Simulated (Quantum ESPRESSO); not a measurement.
**Core-hole calculation of the Te L₃ edge in LaTeCl (P4/nmm)**

What does one-electron theory with a core hole give for the Te L₃ edge of LaTeCl (P4/nmm)?

Program: Quantum ESPRESSO 7.5. Level of theory: X-ray absorption near-edge structure, plane-wave PAW LDA, one-electron final states by a Lanczos continued fraction, without spin-orbit coupling. Results are calculated unless marked as measured.

**1. The structure**

It takes space group P4/nmm (No. 129, tetragonal). The conventional cell has a = 4.555 Å, b = 4.555 Å, c = 8.320 Å, α = 90.00°, β = 90.00°, γ = 90.00°. La has 4 Cl at 3.03 Å and 5 Te at 3.30 to 3.37 Å nearest. Nearest to Te lie 5 La at 3.30 to 3.37 Å. Cl has 4 La at 3.03 Å nearest. Farther neighbours and most contacts between anions are not listed.

**2. The field without a hole**

A plain self-consistent run shows whether there is a gap, which decides the set-up of the core-hole run.

The PAW data sets are made with ld1.x, with reconstruction data.

The input, scf.in:

```
&control
   calculation='scf', prefix='x', pseudo_dir='../pp', outdir='tmp', tprnfor=.true.
/
&system
   ibrav=0, nat=6, ntyp=4, nbnd=29
   ecutwfc=75, ecutrho=560
   occupations='smearing', smearing='mv', degauss=0.015
/
&electrons
   conv_thr=6.0e-08, electron_maxstep=120
   mixing_beta=0.5
/
ATOMIC_SPECIES
La 1.0 La.lda-spfn-kjpaw.UPF
Te3 1.0 Te.lda-n-kjpaw.UPF
Te 1.0 Te.lda-n-kjpaw.UPF
Cl 1.0 Cl.lda-nl-kjpaw.UPF
CELL_PARAMETERS angstrom
  4.55521034 0.00000000 0.00000000
  0.00000000 4.55521034 0.00000000
  0.00000000 0.00000000 8.32011452
ATOMIC_POSITIONS crystal
La   0.50000000 0.00000000 0.24089834
La   0.00000000 0.50000000 0.75910166
Te3  0.50000000 0.00000000 0.63806942
Te   0.00000000 0.50000000 0.36193058
Cl   0.50000000 0.50000000 0.00000000
Cl   0.00000000 0.00000000 0.00000000
K_POINTS automatic
6 6 4 0 0 0
```

Run with:

```
> OMP_NUM_THREADS=1 mpirun --oversubscribe --bind-to none -np 4 pw.x -nk 4 -in scf.in > scf.out
```

Log:

```text
     [... banner and references ...]
using ibrav=0 with symmetry is DISCOURAGED, use correct ibrav instead

     G-vector sticks info
     --------------------

     Using Slab Decomposition

     bravais-lattice index     =            0
     lattice parameter (alat)  =       8.6081  a.u.
     unit-cell volume          =    1165.0452 (a.u.)^3
     number of atoms/cell      =            6
     number of atomic types    =            4
     number of electrons       =        48.00
     number of Kohn-Sham states=           29
     kinetic-energy cutoff     =      75.0000  Ry
     charge density cutoff     =     560.0000  Ry
     scf convergence threshold =      6.0E-08
     mixing beta               =       0.5000
     number of iterations used =            8  plain     mixing
     Exchange-correlation= SLA  PZ   NOGX NOGC
                           (   1   1   0   0   0   0   0)

     celldm(1)=   8.608100  celldm(2)=   0.000000  celldm(3)=   0.000000
     celldm(4)=   0.000000  celldm(5)=   0.000000  celldm(6)=   0.000000

     crystal axes: (cart. coord. in units of alat)
               a(1) = (   1.000000   0.000000   0.000000 )
               a(2) = (   0.000000   1.000000   0.000000 )
               a(3) = (   0.000000   0.000000   1.826505 )

     reciprocal axes: (cart. coord. in units 2 pi/alat)
               b(1) = (  1.000000  0.000000  0.000000 )
               b(2) = (  0.000000  1.000000  0.000000 )
               b(3) = (  0.000000  0.000000  0.547494 )

     PseudoPot. #1 for La:     Pseudo is Projector augmented-wave + core cor, Zval = 11.0

     PseudoPot. #2 for Te:     Pseudo is Projector augmented-wave + core cor, Zval =  6.0

     PseudoPot. #3 for Te:     Pseudo is Projector augmented-wave + core cor, Zval =  6.0

     PseudoPot. #4 for Cl:     Pseudo is Projector augmented-wave + core cor, Zval =  7.0

     atomic species   valence    mass     pseudopotential
     La               11.00     1.00000     La( 1.00)
     Te3               6.00     1.00000     Te( 1.00)
     Te                6.00     1.00000     Te( 1.00)
     Cl                7.00     1.00000     Cl( 1.00)

      8 Sym. Ops. (no inversion) found ( 4 have fractional translation)

   Cartesian axes

     site n.     atom                  positions (alat units)
         1        La     tau(   1) = (   0.5000000   0.0000000   0.4400020  )
         2        La     tau(   2) = (   0.0000000   0.5000000   1.3865030  )
         3        Te3    tau(   3) = (   0.5000000   0.0000000   1.1654370  )
         4        Te     tau(   4) = (   0.0000000   0.5000000   0.6610680  )
         5        Cl     tau(   5) = (   0.5000000   0.5000000   0.0000000  )
         6        Cl     tau(   6) = (   0.0000000   0.0000000   0.0000000  )

     number of k points=    30  Marzari-Vanderbilt smearing, width (Ry)=  0.0150
                       cart. coord. in units 2pi/alat
        k(    1) = (   0.0000000   0.0000000   0.0000000), wk =   0.0138889
        k(    2) = (   0.0000000   0.0000000   0.1368734), wk =   0.0277778
        k(    3) = (   0.0000000   0.0000000  -0.2737469), wk =   0.0138889
        k(    4) = (   0.0000000   0.1666667   0.0000000), wk =   0.0555556
        k(    5) = (   0.0000000   0.1666667   0.1368734), wk =   0.1111111
[...]
k(   28) = (  -0.5000000  -0.5000000   0.0000000), wk =   0.0138889
        k(   29) = (  -0.5000000  -0.5000000   0.1368734), wk =   0.0277778
        k(   30) = (  -0.5000000  -0.5000000  -0.2737469), wk =   0.0138889

     Dense  grid:   260719 G-vectors     FFT dimensions: (  72,  72, 120)

     Smooth grid:   102243 G-vectors     FFT dimensions: (  48,  48,  90)

     Initial potential from superposition of free atoms

     starting charge      47.9466, renormalised to      48.0000
     Starting wfcs are   56 randomized atomic wfcs
     Checking if some PAW data can be deallocated...

[...]
-7.2594  -7.1536  -2.3760  -1.8291   2.8566   2.8566   3.1453   3.6000
     5.1823   5.1823   5.5160   6.4295   6.4295   7.9397   7.9397   7.9659
     8.5460   9.6206   9.8478   9.8574   9.8578

          k = 0.0000 0.0000 0.1369 ( 12771 PWs)   bands (ev):

   -24.7920 -24.7870  -9.2419  -8.4548  -8.3980  -8.3980  -8.3724  -8.3724
    -7.2235  -7.1535  -2.4436  -1.7763   2.8585   2.8585   3.1229   3.5964
[...]
8.6930   9.4821   9.8591   9.8639   9.8657

          k = 0.0000 0.0000-0.2737 ( 12804 PWs)   bands (ev):

[...]
8.9742   9.2015   9.8654   9.8712   9.8963

          k = 0.0000 0.1667 0.0000 ( 12776 PWs)   bands (ev):

[...]
9.0369   9.6453   9.8688   9.8700   9.8782

          k = 0.0000 0.1667 0.1369 ( 12764 PWs)   bands (ev):

[...]
9.1504   9.5558   9.8466   9.8664   9.8840

          k = 0.0000 0.1667-0.2737 ( 12758 PWs)   bands (ev):

[...]
k = 0.0000 0.3333 0.0000 ( 12770 PWs)   bands (ev):

[...]
k = 0.0000 0.3333-0.2737 ( 12766 PWs)   bands (ev):

[...]
k = 0.0000-0.5000 0.0000 ( 12752 PWs)   bands (ev):

[...]
k = 0.0000-0.5000 0.1369 ( 12788 PWs)   bands (ev):

[...]
k = 0.0000-0.5000-0.2737 ( 12752 PWs)   bands (ev):

[...]
k = 0.1667 0.1667-0.2737 ( 12764 PWs)   bands (ev):

[...]
k = 0.1667 0.3333 0.1369 ( 12778 PWs)   bands (ev):

[...]
k = 0.1667 0.3333-0.2737 ( 12758 PWs)   bands (ev):

[...]
k = 0.1667-0.5000 0.0000 ( 12782 PWs)   bands (ev):

[...]
k = 0.1667-0.5000 0.1369 ( 12794 PWs)   bands (ev):

[...]
k = 0.1667-0.5000-0.2737 ( 12788 PWs)   bands (ev):

[...]
k = 0.3333 0.3333 0.0000 ( 12803 PWs)   bands (ev):

[...]
k = 0.3333 0.3333 0.1369 ( 12789 PWs)   bands (ev):

[...]
k = 0.3333 0.3333-0.2737 ( 12778 PWs)   bands (ev):

[...]
k = 0.3333-0.5000 0.0000 ( 12804 PWs)   bands (ev):

[...]
k = 0.3333-0.5000 0.1369 ( 12794 PWs)   bands (ev):

[...]
k = 0.3333-0.5000-0.2737 ( 12812 PWs)   bands (ev):

[...]
k =-0.5000-0.5000 0.0000 ( 12824 PWs)   bands (ev):

[...]
9.7455   9.7456   9.9173   9.9204   9.9246

          k =-0.5000-0.5000 0.1369 ( 12784 PWs)   bands (ev):

[...]
9.7696   9.7700   9.8868   9.8902   9.9306

          k =-0.5000-0.5000-0.2737 ( 12816 PWs)   bands (ev):

   -24.7755 -24.7752  -8.9657  -8.9657  -8.5272  -8.5272  -8.4456  -8.4454
    -7.0700  -7.0700  -1.9109  -1.9108   2.3335   2.3335   3.6981   3.6981
     5.0893   5.0893   5.5772   5.5772   6.7689   6.7689   7.0456   7.0456
     9.8069   9.8072   9.8511   9.8516   9.8840

     the Fermi energy is     8.4187 ev

     WARNING: integrated charge=    48.00297817, expected=    48.00000000

!    total energy              =   -1747.37892564 Ry
     total all-electron energy =    -62945.934717 Ry
     estimated scf accuracy    <       0.00000005 Ry
     smearing contrib. (-TS)   =       0.00003480 Ry
     internal energy E=F+TS    =   -1747.37896044 Ry

     The total energy is F=E-TS. E is the sum of the following terms:
     one-electron contribution =     -14.24696562 Ry
     hartree contribution      =      32.62027875 Ry
     xc contribution           =    -190.87503913 Ry
     ewald contribution        =    -190.96370502 Ry
     one-center paw contrib.   =   -1383.91352942 Ry

     convergence has been achieved in  11 iterations

     Forces acting on atoms (cartesian axes, Ry/au):

     atom    1 type  1   force =     0.00000000    0.00000000   -0.00525095
     atom    2 type  1   force =     0.00000000    0.00000000    0.00525345
     atom    3 type  2   force =     0.00000000    0.00000000    0.00067489
     atom    4 type  3   force =     0.00000000    0.00000000   -0.00065512
     atom    5 type  4   force =     0.00000000    0.00000000   -0.00001114
     atom    6 type  4   force =     0.00000000    0.00000000   -0.00001114

     Total force =     0.007487     Total SCF correction =     0.000271

     XML data file, charge density, pseudopotentials, collected wavefunctions

=------------------------------------------------------------------------------=
   JOB DONE.
=------------------------------------------------------------------------------=
```

Wall time 62 s (4 MPI ranks of AMD EPYC 9R45, shared host); peak memory 0.83 GiB; 4.1 min of CPU time.

Absorbing atoms carry a label of their own (element plus a letter or digit), as the spectrum program needs them as separate species.

The mesh shows a gap of 0.58 eV, so the hole is first treated in a charged cell, without the excited electron.

**3. Spectrum without a core hole, Te atom 3**

Without a hole the spectrum is the empty density of states of the right symmetry on the absorber, weighted by matrix elements. It needs only the small cell and serves as the baseline.

The absorber has 1 La at 3.30 Å and 4 La at 3.37 Å (5-fold, site symmetry 4mm).

The input, xspectra.in:

```
&input_xspectra
   calculation='xanes_dipole', edge='L3'
   prefix='x', outdir='tmp', xiabs=2, xe0=8.256
   xonly_plot=.false., x_save_file='xanes.sav'
   xniter=3000, xcheck_conv=20, xerror=0.005
   xcoordcrys=.false., xepsilon(1)=1, xepsilon(2)=0, xepsilon(3)=0
/
&plot
   xnepoint=501, xemin=-10, xemax=70, terminator=.true., cut_occ_states=.true.
   xgamma=0.4
/
&pseudos
   filecore='../Te.wfc'
/
&cut_occ
   cut_desmooth=0.1, cut_stepl=0.05, cut_stepu=0.05, cut_ierror=1e-5
/
4 4 2 0 0 0
```

Run with:

```
> OMP_NUM_THREADS=1 mpirun --oversubscribe --bind-to none -np 4 xspectra.x -nk 4 -in xspectra.in > xspectra.out
```

Log:

```text
     [... banner and references ...]
Reading input_file

     calculation: xanes_dipole

     xepsilon  [cartesian coordinates]:   1.000000   0.000000   0.000000

     xonly_plot: FALSE
        => complete calculation: Lanczos + spectrum plot

     filecore (core-wavefunction file): ../Te.wfc

     main plot parameters:
        cut_occ_states: TRUE
        gamma_mode:  constant
        -> using xgamma [eV]:  0.40
        xemin [eV]: -10.00
        xemax [eV]:  70.00
        xnepoint:  501
        xe0 [eV]:   8.256000 (energy zero read in input file)

[...]
Results of STEP 1 successfully written in x_save_file
     x_save_file name:
     ->  xanes.sav
     x_save_file version:  2

     ... End STEP 1 ...

     ... Begin STEP 2 ...

     The spectrum is calculated using the following parameters:
        xe0 [eV]:    8.2560
        the occupied states are elimintate from the spectrum
        xemin [eV]: -10.00
        xemax [eV]:  70.00
        xnepoint:  501
        constant broadening parameter [eV]:    0.400
        Core level energy [eV]:  -4341.
         (from electron binding energy of neutral atoms in X-ray data booklet)

     Cross-section successfully written in xanes.dat

     ... End STEP 2 ...

                                END JOB XSpectra
```

The job ended after 4 min (4 MPI ranks; peak memory 0.7 GiB).

The core hole lives too briefly for so narrow a line (tabulated full width 3.0 eV). The run keeps xgamma small, and the tables are broadened afterwards: Lorentzian half width 1.48 eV up to 4 eV, rising linearly to 1.75 eV at 25 eV (not a setting of the program: the run's 0.4 eV curve was folded afterwards with a further Lorentzian).

The Te L₃ spectrum, Te atom 3, no core hole (energy from the lowest empty level; intensity scaled to a mean of 1 over the first 20 eV; folded afterwards to Lorentzian half width 1.48 eV up to 4 eV, rising linearly to 1.75 eV at 25 eV; the points at xe0, where the cut of filled states can leave a spike, are interpolated; polarised curves are means over the symmetry-equivalent atoms):

```
E (eV)  isotropic  ε ⊥ c  ε ∥ c
  -2.0       0.25   0.25   0.25
  -1.4       0.31   0.31   0.30
  -0.8       0.40   0.41   0.39
  -0.2       0.53   0.54   0.52
   0.4       0.73   0.74   0.71
   1.0       1.01   1.01   1.00
   1.6       1.35   1.35   1.36
   2.2       1.70   1.68   1.73
   2.8       1.92   1.91   1.95
   3.4       1.95   1.94   1.96
   4.0       1.78   1.78   1.78
   4.6       1.51   1.51   1.50
   5.2       1.27   1.27   1.26
   5.8       1.10   1.10   1.10
   6.4       0.98   0.98   0.98
   7.0       0.91   0.91   0.91
   7.6       0.88   0.88   0.87
   8.2       0.87   0.88   0.86
   8.8       0.87   0.87   0.87
   9.4       0.85   0.85   0.85
  10.0       0.82   0.83   0.82
  10.6       0.79   0.79   0.78
  11.2       0.76   0.76   0.75
  11.8       0.74   0.75   0.74
  12.4       0.75   0.75   0.74
  13.0       0.76   0.76   0.76
  13.6       0.77   0.77   0.78
  14.2       0.78   0.77   0.79
  14.8       0.78   0.78   0.79
  15.4       0.79   0.78   0.80
  16.0       0.80   0.80   0.81
  16.6       0.82   0.81   0.82
  17.2       0.82   0.82   0.82
  17.8       0.82   0.83   0.81
  18.4       0.81   0.82   0.79
  19.0       0.81   0.82   0.78
  19.6       0.80   0.81   0.79
  20.2       0.80   0.80   0.79
  20.8       0.80   0.79   0.81
  21.4       0.81   0.80   0.83
  22.0       0.82   0.81   0.84
  22.6       0.83   0.82   0.85
  23.2       0.84   0.84   0.85
  23.8       0.85   0.85   0.85
  24.4       0.85   0.85   0.83
  25.0       0.85   0.86   0.83
  25.6       0.85   0.86   0.83
  26.2       0.85   0.86   0.83
  26.8       0.85   0.86   0.84
  27.4       0.85   0.85   0.84
  28.0       0.84   0.84   0.84
  28.6       0.84   0.83   0.84
  29.2       0.83   0.83   0.85
  29.8       0.84   0.83   0.86
  30.4       0.85   0.84   0.88
  31.0       0.85   0.83   0.88
  31.6       0.84   0.82   0.87
```

Main maxima below 30 eV (height): 3.2 eV (1.97). At an L edge the dipole rule selects empty d and s states; the absorber's d shell is nominally full, so the onset shows only d character mixed into the empty bands.

**4. Reference energy of the supercell**

The photon energy needs a difference of total energies, so the cell and mesh of the coming hole run are first run without a hole.

The input, scf.in:

```
&control
   calculation='scf', prefix='x', pseudo_dir='../pp', outdir='tmp', tprnfor=.true.
/
&system
   ibrav=0, nat=12, ntyp=3, nbnd=52
   ecutwfc=75, ecutrho=560
   occupations='fixed'
/
&electrons
   conv_thr=1.2e-07, electron_maxstep=120
   mixing_beta=0.5
/
ATOMIC_SPECIES
La 1.0 La.lda-spfn-kjpaw.UPF
Te 1.0 Te.lda-n-kjpaw.UPF
Cl 1.0 Cl.lda-nl-kjpaw.UPF
CELL_PARAMETERS angstrom
  -4.55521034 4.55521034 0.00000000
  -4.55521034 -4.55521034 0.00000000
  4.55521034 0.00000000 8.32011452
ATOMIC_POSITIONS crystal
La   0.87044917 0.87044917 0.24089834
La   0.37044917 0.37044917 0.24089834
La   0.62955083 0.12955083 0.75910166
La   0.12955083 0.62955083 0.75910166
Te   0.06903471 0.06903471 0.63806942
Te   0.56903471 0.56903471 0.63806942
Te   0.43096529 0.93096529 0.36193058
Te   0.93096529 0.43096529 0.36193058
Cl   0.00000000 0.50000000 0.00000000
Cl   0.50000000 0.00000000 0.00000000
Cl   0.00000000 0.00000000 0.00000000
Cl   0.50000000 0.50000000 0.00000000
K_POINTS automatic
3 3 3 0 0 0
```

Run with:

```
> OMP_NUM_THREADS=1 mpirun --oversubscribe --bind-to none -np 4 pw.x -nk 4 -in scf.in > scf.out
```

Log:

```text
     [... banner and references ...]
[banner, memory and clock lines left out]
Found identity + (  0.5000  0.5000  0.0000) symmetry
     This is a supercell, fractional translations are disabled
     using ibrav=0 with symmetry is DISCOURAGED, use correct ibrav instead

     G-vector sticks info

     bravais-lattice index     =            0
     lattice parameter (alat)  =      12.1737  a.u.
     unit-cell volume          =    2330.0904 (a.u.)^3
     number of atoms/cell      =           12
[...]
Forces acting on atoms (cartesian axes, Ry/au):

     atom    1 type  1   force =    -0.00000104    0.00000000   -0.00577771
     atom    2 type  1   force =     0.00000104    0.00000000   -0.00577771
     atom    3 type  1   force =     0.00000000    0.00000104    0.00577771
[...]
atom   11 type  3   force =     0.00000000    0.00000000    0.00000000
     atom   12 type  3   force =     0.00000000    0.00000000    0.00000000

     Total force =     0.011808     Total SCF correction =     0.000329

     XML data file, charge density, pseudopotentials, collected wavefunctions
[key lines of the parts left out:]
!    total energy              =   -3494.75963890 Ry
convergence has been achieved in  12 iterations
```

It took 95 s on 4 MPI ranks; peak memory 1.6 GiB.

Reference energy: -1712846.167 eV with the cores included.

(Continued in part 2 of 4.)

[Banner, clock and machine lines of the logs are left out without a mark of their own.]

[Logs are printed without paths, hosts, clocks, repeated set-up lines and the standing remarks that a program may print on its own settings, such as how far it seeks lower states.]

[Hosts, paths, dates, database ids (printed as entryN), source tags and the programs' standing remarks are cut or masked in the printed files.]

[Lists of maxima count a maximum above −3 eV only where it reaches 4 % of the highest in the window and stands out from its surroundings by 2 % of it (1.5 % where it reaches 55 %); shoulders and weaker maxima are passed over, and of the rest the first, up to two pre-edge ones and the few strongest are named.]
